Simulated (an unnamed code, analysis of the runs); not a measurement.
# From contact to tunnelling in a linear Hf chain, part 3 of 5

How fast does the current decay across a gap in a linear Hf chain?

unnamed code; DFT PBE, plane waves, PAW; relaxation of a chain's period (the session's first sound run).

So far, conductance of the junction (G₀): step 4 (transmission, stretch of the bond -0.2 Å) 4.10.

### 5. Transmission between the leads, stretch of the bond 0.3 Å

Level of this step: DFT PBE, plane waves, PAW; transmission of a junction in a chain (unnamed code).

The bond is now opened by 0.3 Å, the other bonds kept.

The cell differs from the one that the last finished run ended in (c 31.003 → 31.503 Å).

Input file input.yaml:

```yaml
crystal:
  lattice:
    - [7.5, 0.0, 0.0]
    - [0.0, 7.5, 0.0]
    - [0.0, 0.0, 31.5029102285]
  atoms:
    - { symbol: Hf, position: [0.5, 0.5, 0.0], spin: 0.17 }
    - { symbol: Hf, position: [0.5, 0.5, 0.082539756], spin: 0.17 }
    - { symbol: Hf, position: [0.5, 0.5, 0.165079512], spin: 0.17 }
    - { symbol: Hf, position: [0.5, 0.5, 0.247619268], spin: 0.17 }
    - { symbol: Hf, position: [0.5, 0.5, 0.330159023], spin: 0.17 }
    - { symbol: Hf, position: [0.5, 0.5, 0.412698779], spin: 0.17 }
    - { symbol: Hf, position: [0.5, 0.5, 0.504761465], spin: 0.17 }
    - { symbol: Hf, position: [0.5, 0.5, 0.587301221], spin: 0.17 }
    - { symbol: Hf, position: [0.5, 0.5, 0.669840977], spin: 0.17 }
    - { symbol: Hf, position: [0.5, 0.5, 0.752380732], spin: 0.17 }
    - { symbol: Hf, position: [0.5, 0.5, 0.834920488], spin: 0.17 }
    - { symbol: Hf, position: [0.5, 0.5, 0.917460244], spin: 0.17 }
magnetization:
  spin_polarized: true
kpoints:
  mp_grid: { grid: [1, 1, 4] }
scf:
  occupations: { method: fermi_dirac, width: 0.05 }
hamiltonian:
  xc: pbe
output:
  transmission:
    e_range: [-2, 2]
    de: 0.035
    kmesh: [1, 1]
    reduced_basis: true
    leads: [[11, 0]]
  dos: { projected: true, e_range: [-4, 3] }
  write_potential: true
  write_density: true
  volumetric_format: npy
```

Started as:

```console
dft run input.yaml --threads 4 --pin off --max-ram 8192MiB --backend cpu --events-out ev --progress --plain --runs-dir out
```

Numbers of over 12 decimals in the logs are rounded to 6 here.

The program printed:

```text
[...]
Crystal: 12 atoms, lattice volume = 1772.039 Å³
Basis set: ecut = 420 eV, 34633 PW (Γ)
Bands: 189, of which v1, the nominal top of the filled ones, is band 156 counted from 1 (155 counted from 0)
Symmetry: 16 space group operations
[...]
k-points: 3 of 4
[...]
Starting moments: Σ|m| = 2.04 μB on 12 of 12 sites
[...]
SCF iter   1: F=—  HF=-188604.673068 eV  |F-HF|=—  |Δ(HF+E_count)|=         —  Δρ=1.51e-2 (↑1.47e-2 ↓1.51e-2)  dr2=2.73e1  dr2_m=2.53e-2  M=0.564 μB ∫|m|=0.567 μB  β_m=0.30  ethr=3.10e-3  ⟨swp⟩=7.3  Hψ=3876  notcnv=0
[...]
SCF iter  28: F=-188606.014694 eV  HF=-188606.014694 eV  |F-HF|=2.33e-10  |Δ(HF+E_count)|=   2.85e-9  Δρ=1.35e-7 (↑1.35e-7 ↓1.28e-7)  dr2=4.06e-10  dr2_m=2.66e-10  M=1.961 μB ∫|m|=1.995 μB  ethr=1.00e-12  ⟨swp⟩=3.2  Hψ=2892  notcnv=0
SCF 1 converged in 28 iterations: F = -188606.014694 eV  dr2 = 4.06e-10
[...]
transmission: 80 of 480 steps passed
transmission: 120 of 480 steps passed
[...]
transmission: 480 of 480 steps passed
[...]
SCF converged after 28 iterations
Magnetization: 1.9609 μB (156.9805 up, 155.0195 down)
Absolute magnetization: 2.0050 μB (∫|ρ↑−ρ↓|, with the PAW one-centre terms)
[...]
Per-site moments (μB) at R_I (Å): [(0.058130, 1.072600), (0.076175, 1.072600), (0.056348, 1.072600), (0.072681, 1.072600), (0.043905, 1.072600), (0.059606, 1.072600), (0.059606, 1.072600), (0.043905, 1.072600), (0.072681, 1.072600), (0.056348, 1.072600), (0.076175, 1.072600), (0.058130, 1.072600)]
Free energy (F): -188606.014694 eV
[...]
Internal energy: -188605.749351 eV  (E = F + TS)
E sigma→0 (E₀):  -188605.882023 eV
Entropy (-TS):   -0.265343 eV (-22.112 meV/atom)
Fermi energy:    0.326330 eV
[...]
--- Band table (eV; the first three rows and the last of 6) ---
  k-point 0 ↑: bands = [... 152 lower, -0.0893, -0.0331, 0.2788, 0.3761, 0.4030, 0.4131, 0.4131, 0.4530, ... 29 higher]
  k-point 1 ↑: bands = [... 152 lower, -0.1092, 0.1777, 0.2616, 0.2711, 0.2711, 0.2847, 0.3425, 0.4498, ... 29 higher]
  k-point 2 ↑: bands = [... 152 lower, 0.0411, 0.0411, 0.1161, 0.1161, 0.2957, 0.3189, 0.4859, 0.5024, ... 29 higher]
  k-point 2 ↓: bands = [... 152 lower, 0.1054, 0.1054, 0.2105, 0.2105, 0.4693, 0.4710, 0.5483, 0.5567, ... 29 higher]
--- Transmission ---
  basis      : 497 plane waves across, 40 finite elements along
  points     : 1, standing for a mesh of 1 x 1
[...]
filled         : 12.0 meV under the level at which it is neutral
    channels       : 5.000000e0 up, 4.000000e0 down
[...]
junction   : crystal 0 to crystal 0, -0.60 to 28.30 Å
    transmission   : 4.105705e0 up, 3.629499e0 down
[...]
conductance    : 5.3293e14 S/m² at 300 K (5.3285e14 on every other energy)
[...]
resistance     : 2.2235e-4 Ω µm² beyond half of each lead's own
```

Run time: 4.2 min. Hardware: 4 threads of Arm Neoverse V2, shared host; peak memory 5.7 GiB; 16 min of CPU time.

This step gave:

- energy at zero smearing: -188605.8820 eV
- total moment: 1.961 μB
- absolute moment: 2.005 μB
- transmission at the energy nearest the Fermi level, spin up: 4.106
- transmission at the energy nearest the Fermi level, spin down: 3.629
- step of the lead's Hamiltonian: 29.9 meV
- conductance of the lead as this run defines it: 4.432 G₀
- conductance of the junction: 3.869 G₀

The transmission by energy, zero at the Fermi level:

```csv
energy (eV),spin up,spin down
-2.000,1.000,1.000
-1.895,0.999,1.000
-1.790,0.997,0.999
-1.685,0.993,0.998
-1.615,0.990,0.997
-1.510,0.987,0.997
-1.405,0.986,0.998
-1.300,1.67,1.37
-1.195,2.06,2.12
-1.090,2.36,2.18
-0.985,2.90,2.26
-0.915,2.98,2.71
-0.810,3.15,3.19
-0.705,3.32,3.36
-0.600,3.48,3.40
-0.495,3.59,3.39
-0.390,3.65,3.39
-0.285,3.65,3.41
-0.215,3.62,3.45
-0.110,3.56,3.54
-0.040,4.49,3.60
-0.005,4.11,3.63
0.100,4.34,3.70
0.205,5.17,5.19
0.240,5.24,5.66
0.310,5.33,5.57
0.415,5.39,5.52
0.485,5.44,5.50
0.590,5.51,5.39
0.695,5.46,5.28
0.800,5.25,5.25
0.905,4.99,5.31
1.010,4.96,5.27
1.115,4.00,4.91
1.185,3.04,5.00
1.290,2.96,3.03
1.395,2.82,2.90
1.500,2.50,2.79
1.605,2.17,2.58
1.710,2.10,2.19
1.815,2.00,2.13
1.885,1.93,2.06
```

Projected DOS an atom over height of the atomic layer and energy from the Fermi level. Layers: Hf Hf Hf Hf Hf Hf Hf Hf Hf Hf Hf Hf (hydrogen named only where alone); broadened by a Gaussian of 0.15 eV, since few k-points sample the long cell.

Values in states/eV, 22 rows by 12 columns, each cell a mean:
```
1.55 1.35 1.79 1.33 1.46 1.75 1.75 1.46 1.33 1.79 1.35 1.55
2.30 2.44 2.33 2.64 2.16 2.78 2.78 2.16 2.64 2.33 2.44 2.30
2.78 2.78 2.91 2.91 2.45 3.41 3.41 2.45 2.91 2.91 2.78 2.78
3.13 2.67 3.17 2.88 2.67 3.73 3.73 2.67 2.88 3.17 2.67 3.13
3.61 3.66 3.35 3.84 3.36 4.30 4.30 3.36 3.84 3.35 3.66 3.61
3.27 3.62 3.11 3.66 3.20 3.77 3.77 3.20 3.66 3.11 3.62 3.27
1.94 2.19 1.95 2.10 1.82 2.35 2.35 1.82 2.10 1.95 2.19 1.94
1.70 1.31 1.75 1.43 1.49 2.05 2.05 1.49 1.43 1.75 1.31 1.70
1.68 1.77 1.92 1.49 2.03 2.22 2.22 2.03 1.49 1.92 1.77 1.68
2.20 2.29 2.07 2.07 2.63 2.24 2.24 2.63 2.07 2.07 2.29 2.20
2.36 2.19 2.17 2.65 2.60 1.79 1.79 2.60 2.65 2.17 2.19 2.36
1.86 1.94 2.00 1.98 1.56 0.99 0.99 1.56 1.98 2.00 1.94 1.86
0.66 0.66 0.62 0.58 0.48 0.40 0.40 0.48 0.58 0.62 0.66 0.66
0.31 0.31 0.30 0.31 0.30 0.32 0.32 0.30 0.31 0.30 0.31 0.31
0.30 0.30 0.30 0.30 0.30 0.32 0.32 0.30 0.30 0.30 0.30 0.30
0.31 0.31 0.30 0.31 0.30 0.33 0.33 0.30 0.31 0.30 0.31 0.31
0.31 0.32 0.32 0.31 0.31 0.35 0.35 0.31 0.31 0.32 0.32 0.31
0.32 0.35 0.34 0.32 0.33 0.38 0.38 0.33 0.32 0.34 0.35 0.32
0.39 0.36 0.34 0.36 0.38 0.43 0.43 0.38 0.36 0.34 0.36 0.39
0.47 0.43 0.41 0.45 0.48 0.54 0.54 0.48 0.45 0.41 0.43 0.47
0.59 0.63 0.68 0.71 0.67 0.68 0.68 0.67 0.71 0.68 0.63 0.59
0.71 0.72 0.71 0.68 0.60 0.60 0.60 0.60 0.68 0.71 0.72 0.71
```
Columns: height of the atomic layer (Å) from 2.6e-9 to 28.9 (not evenly spaced); rows upwards: energy from the Fermi level (eV) from -3.98 to 1.47.

The conductance is 3.87 G₀, with 5 spin-up and 4 spin-down channels open in the lead. The conductance is 0.94 times that of the last run that gave one. The lead's Hamiltonian steps by 29.9 meV, which the program calls too much for a lead. The largest term of the program's error estimate is 8 %.

### 6. Conductance and thermopower from T(E)

This step: Landauer integrals over the computed T(E), interpolated linearly between its energies (analysis of the runs above).

Conductance and thermopower are moments of T(E) over the thermal window; sliding the window along E stands for a gate that leaves T(E) rigid.

This step gave:

```
conductance at 300 K, interpolated from T(E) : 3.910 G₀
thermopower at 300 K                         : -3.602 μV/K
Lorenz number over L0                        : 1.000
spin polarisation of the transmission        : 6.254 %
```

T(E) held rigid; rough near sharp steps of T(E). Conductance at 300 K against shift of the leads' level:

shift of the leads' level (eV), conductance at 300 K (G₀) and a bar from the least value:
```
    -1.65       0.99 
    -1.55       0.99 
    -1.45       1.02 
    -1.40       1.14 #
    -1.30       1.56 ####
    -1.20       2.03 #######
    -1.10       2.26 #########
    -1.05       2.38 #########
    -0.95       2.71 ############
    -0.85       3.05 ##############
    -0.75       3.27 ###############
    -0.65       3.39 ################
    -0.60       3.44 ################
    -0.50       3.49 #################
    -0.40       3.52 #################
    -0.30       3.53 #################
    -0.20       3.54 #################
    -0.15       3.56 #################
    -0.05       3.79 ###################
     0.05       4.00 ####################
     0.15       4.69 #########################
     0.20       5.11 ############################
     0.30       5.43 ##############################
     0.40       5.46 ##############################
     0.50       5.47 ##############################
     0.60       5.44 ##############################
     0.65       5.40 ##############################
     0.75       5.31 #############################
     0.85       5.20 ############################
     0.95       5.12 ############################
     1.05       4.94 ##########################
     1.10       4.58 ########################
     1.20       3.59 #################
     1.30       3.00 #############
     1.40       2.84 ############
     1.45       2.75 ############
     1.55       2.50 ##########
     1.65       2.26 ########
```

T(E) held rigid; rough near sharp steps of T(E). Table of thermopower at 300 K by shift of the leads' level:

shift of the leads' level (eV), thermopower at 300 K (μV/K) and a bar from the least value:
```
    -1.65        0.2 ################
    -1.55       -0.4 ################
    -1.40      -21.2 #
    -1.30      -22.4 
    -1.20      -12.7 #######
    -1.10       -6.7 ###########
    -0.95       -9.4 #########
    -0.85       -6.8 ###########
    -0.75       -3.7 #############
    -0.65       -2.1 ###############
    -0.50       -0.8 ###############
    -0.40       -0.4 ################
    -0.30       -0.2 ################
    -0.15       -1.6 ###############
    -0.05       -6.0 ############
     0.05       -5.8 ############
     0.15      -13.9 ######
     0.30       -1.2 ###############
     0.40       -0.3 ################
     0.50        0.1 ################
     0.65        1.1 #################
     0.75        1.5 #################
     0.85        1.4 #################
     0.95        1.1 #################
     1.10       13.7 ##########################
     1.20       19.6 ##############################
     1.30        6.0 ####################
     1.40        4.4 ###################
     1.55        7.4 #####################
     1.65        6.8 #####################
```

The two levels move by half the bias each and T(E) is held rigid. Current from the zero-bias T(E) against bias:

```csv
bias (V),current from the zero-bias T(E) (μA)
0.000,0
0.100,30.3
0.200,60.5
0.300,91.6
0.400,124
0.500,158
0.600,193
0.700,228
0.800,263
0.900,297
1.000,332
1.100,367
1.200,401
1.300,435
1.400,469
1.500,503
1.600,536
1.700,568
1.800,600
1.900,630
2.000,660
```

By hand, Mott's formula: S = −(π²k²T/3e) d ln T/dE, and π²k²T/3e = 7.33 μV/K × eV at 300 K. The computed T is 7.10 at -0.075 eV and 7.97 at +0.065 eV (both spins added), so d ln T/dE ≈ 0.825 per eV and S ≈ -6.05 μV/K, against -3.60 from the integrals.

The thermopower is -3.60 μV/K. The Lorenz ratio is 1.00, where the Wiedemann-Franz law gives 1. Moving the level by up to 0.1 eV either way gives -12 to -3.6 μV/K.

### 7. Transmission between the leads, stretch of the bond 0.7 Å

This step: DFT PBE, plane waves, PAW; transmission of a junction in a chain (unnamed code).

The bond is now opened by 0.7 Å, the other bonds kept.

The cell differs from the one that the last finished run ended in (c 31.503 → 31.903 Å).

input.yaml, the sections that differ from step 5:

```yaml
crystal:
  lattice:
    - [7.5, 0.0, 0.0]
    - [0.0, 7.5, 0.0]
    - [0.0, 0.0, 31.9029102285]
  atoms:
    - { symbol: Hf, position: [0.5, 0.5, 0.0], spin: 0.17 }
    - { symbol: Hf, position: [0.5, 0.5, 0.081504869], spin: 0.17 }
    - { symbol: Hf, position: [0.5, 0.5, 0.163009738], spin: 0.17 }
    - { symbol: Hf, position: [0.5, 0.5, 0.244514607], spin: 0.17 }
    - { symbol: Hf, position: [0.5, 0.5, 0.326019476], spin: 0.17 }
    - { symbol: Hf, position: [0.5, 0.5, 0.407524345], spin: 0.17 }
    - { symbol: Hf, position: [0.5, 0.5, 0.510970786], spin: 0.17 }
    - { symbol: Hf, position: [0.5, 0.5, 0.592475655], spin: 0.17 }
    - { symbol: Hf, position: [0.5, 0.5, 0.673980524], spin: 0.17 }
    - { symbol: Hf, position: [0.5, 0.5, 0.755485393], spin: 0.17 }
    - { symbol: Hf, position: [0.5, 0.5, 0.836990262], spin: 0.17 }
    - { symbol: Hf, position: [0.5, 0.5, 0.918495131], spin: 0.17 }
# magnetization, kpoints, scf, hamiltonian, output: as in step 5
```

The program printed:

```text
[...]
Crystal: 12 atoms, lattice volume = 1794.539 Å³
Basis set: ecut = 420 eV, 35171 PW (Γ)
Bands: 189, of which v1, the nominal top of the filled ones, is band 156 counted from 1 (155 counted from 0)
Symmetry: 16 space group operations
[...]
k-points: 3 of 4
[...]
Starting moments: Σ|m| = 2.04 μB on 12 of 12 sites
[...]
filled         : 37.7 meV under the level at which it is neutral
    channels       : 4.000000e0 up, 4.000000e0 down
[...]
junction   : crystal 0 to crystal 0, -0.60 to 28.70 Å
    transmission   : 1.803140e0 up, 1.976461e0 down
[...]
conductance    : 2.7854e14 S/m² at 300 K (2.7995e14 on every other energy)
[...]
resistance     : 1.8661e-3 Ω µm² beyond half of each lead's own
[key lines of the parts left out:]
SCF converged after 27 iterations
Magnetization: 3.7695 μB (157.8848 up, 154.1152 down)
Free energy (F): -188605.689605 eV
Fermi energy:    0.270449 eV
```

The job ended after 4.2 min (4 threads; peak memory 5.8 GiB; 16 min of CPU time).

Table of transmission by energy, zero at the Fermi level:

```csv
energy (eV),spin up,spin down
-2.000,0.965,0.940
-1.895,0.888,0.986
-1.790,0.802,0.999
-1.685,0.741,0.966
-1.615,0.724,0.933
-1.510,0.732,0.897
-1.405,0.778,0.896
-1.300,0.847,0.935
-1.195,1.28,1.05
-1.090,1.96,1.21
-1.055,2.00,1.19
-0.985,1.62,1.13
-0.915,1.85,1.11
-0.810,1.88,1.26
-0.705,2.22,1.63
-0.600,2.75,1.86
-0.495,3.18,1.80
-0.425,3.25,1.71
-0.390,3.23,1.68
-0.285,2.91,1.66
-0.215,2.53,1.69
-0.110,2.05,1.78
-0.005,1.80,1.98
0.065,2.71,2.22
0.100,2.71,2.40
0.205,2.44,3.14
0.310,3.55,4.28
0.415,3.59,4.27
0.485,3.79,4.52
0.520,3.91,4.53
0.590,4.04,4.12
0.695,3.66,3.23
0.800,2.75,2.93
0.905,2.29,3.19
1.010,2.90,3.92
1.045,3.18,4.15
1.115,1.89,3.34
1.185,1.53,2.00
1.290,1.49,1.71
1.395,1.40,1.58
1.500,1.28,1.55
1.605,1.15,1.54
1.710,1.14,1.34
1.815,1.13,1.37
1.885,1.13,1.36
```

The conductance is 2.02 G₀, with 4 spin-up and 4 spin-down channels open in the lead. The conductance is 0.52 times that of the last run that gave one. The lead's Hamiltonian steps by 128.4 meV, which the program calls too much for a lead. The largest term of the program's error estimate is 61 %.

### 8. Transmission between the leads, stretch of the bond 1.2 Å

The bond is now opened by 1.2 Å, the other bonds kept.

The cell differs from the one that the last finished run ended in (c 31.903 → 32.403 Å).

input.yaml, the sections that differ from step 7:

```yaml
crystal:
  lattice:
    - [7.5, 0.0, 0.0]
    - [0.0, 7.5, 0.0]
    - [0.0, 0.0, 32.4029102285]
  atoms:
    - { symbol: Hf, position: [0.5, 0.5, 0.0], spin: 0.17 }
    - { symbol: Hf, position: [0.5, 0.5, 0.080247191], spin: 0.17 }
    - { symbol: Hf, position: [0.5, 0.5, 0.160494382], spin: 0.17 }
    - { symbol: Hf, position: [0.5, 0.5, 0.240741572], spin: 0.17 }
    - { symbol: Hf, position: [0.5, 0.5, 0.320988763], spin: 0.17 }
    - { symbol: Hf, position: [0.5, 0.5, 0.401235954], spin: 0.17 }
    - { symbol: Hf, position: [0.5, 0.5, 0.518516855], spin: 0.17 }
    - { symbol: Hf, position: [0.5, 0.5, 0.598764046], spin: 0.17 }
    - { symbol: Hf, position: [0.5, 0.5, 0.679011237], spin: 0.17 }
    - { symbol: Hf, position: [0.5, 0.5, 0.759258428], spin: 0.17 }
    - { symbol: Hf, position: [0.5, 0.5, 0.839505618], spin: 0.17 }
    - { symbol: Hf, position: [0.5, 0.5, 0.919752809], spin: 0.17 }
# magnetization, kpoints, scf, hamiltonian, output: as in step 7
```

The program printed:

```text
[...]
Crystal: 12 atoms, lattice volume = 1822.664 Å³
Basis set: ecut = 420 eV, 35637 PW (Γ)
Bands: 189, of which v1, the nominal top of the filled ones, is band 156 counted from 1 (155 counted from 0)
Symmetry: 16 space group operations
[...]
k-points: 3 of 4
[...]
Starting moments: Σ|m| = 2.04 μB on 12 of 12 sites
[...]
filled         : 45.9 meV under the level at which it is neutral
    channels       : 4.000000e0 up, 4.000000e0 down
[...]
junction   : crystal 0 to crystal 0, -0.60 to 29.20 Å
    transmission   : 1.106179e0 up, 1.130038e0 down
[...]
conductance    : 1.5851e14 S/m² at 300 K (1.5884e14 on every other energy)
[...]
resistance     : 4.5676e-3 Ω µm² beyond half of each lead's own
[key lines of the parts left out:]
SCF converged after 23 iterations
Magnetization: 4.4382 μB (158.2191 up, 153.7809 down)
Free energy (F): -188605.350421 eV
Fermi energy:    0.204883 eV
```

The job ended after 4.4 min (4 threads; peak memory 5.9 GiB; 17 min of CPU time).

Table of transmission by energy, zero at the Fermi level:

```csv
energy (eV),spin up,spin down
-2.00,0.639,0.684
-1.90,0.506,0.802
-1.79,0.419,0.936
-1.69,0.378,0.999
-1.58,0.377,0.971
-1.48,0.415,0.925
-1.37,0.494,0.922
-1.23,0.666,0.984
-1.12,1.09,1.01
-1.02,1.38,0.929
-0.92,1.22,0.788
-0.81,1.24,0.686
-0.70,1.42,0.688
-0.60,1.73,0.760
-0.49,2.03,0.807
-0.46,2.05,0.812
-0.39,1.89,0.825
-0.28,1.46,0.884
-0.18,1.21,0.974
-0.07,1.12,1.07
-0.01,1.11,1.13
0.07,1.11,1.19
0.10,2.06,1.23
0.17,1.37,1.33
0.28,2.30,1.76
0.38,1.65,2.62
0.48,1.57,2.94
0.59,1.78,2.69
0.66,1.89,2.30
0.69,1.88,2.09
0.80,1.56,1.75
0.91,1.31,1.81
1.01,1.34,2.19
1.08,1.70,3.38
1.11,1.18,1.60
1.22,1.06,1.33
1.36,1.01,1.20
1.47,0.949,1.17
1.57,0.893,1.20
1.68,0.855,0.959
1.78,0.922,1.03
1.89,0.987,1.09
1.99,1.02,1.12
```

The conductance is 1.15 G₀, with 4 spin-up and 4 spin-down channels open in the lead. The conductance is 0.57 times that of the last run that gave one. The lead's Hamiltonian steps by 163.2 meV, which the program calls too much for a lead. The largest term of the program's error estimate is 37 %.

[end of part 3 of 5]

[Logs are printed without paths, hosts, clocks, repeated set-up lines and the standing remarks that a program may print on its own settings, such as how far it seeks lower states.]

[Hosts, paths, dates, database ids (printed as entryN), source tags and the programs' standing remarks are cut or masked in the printed files.]
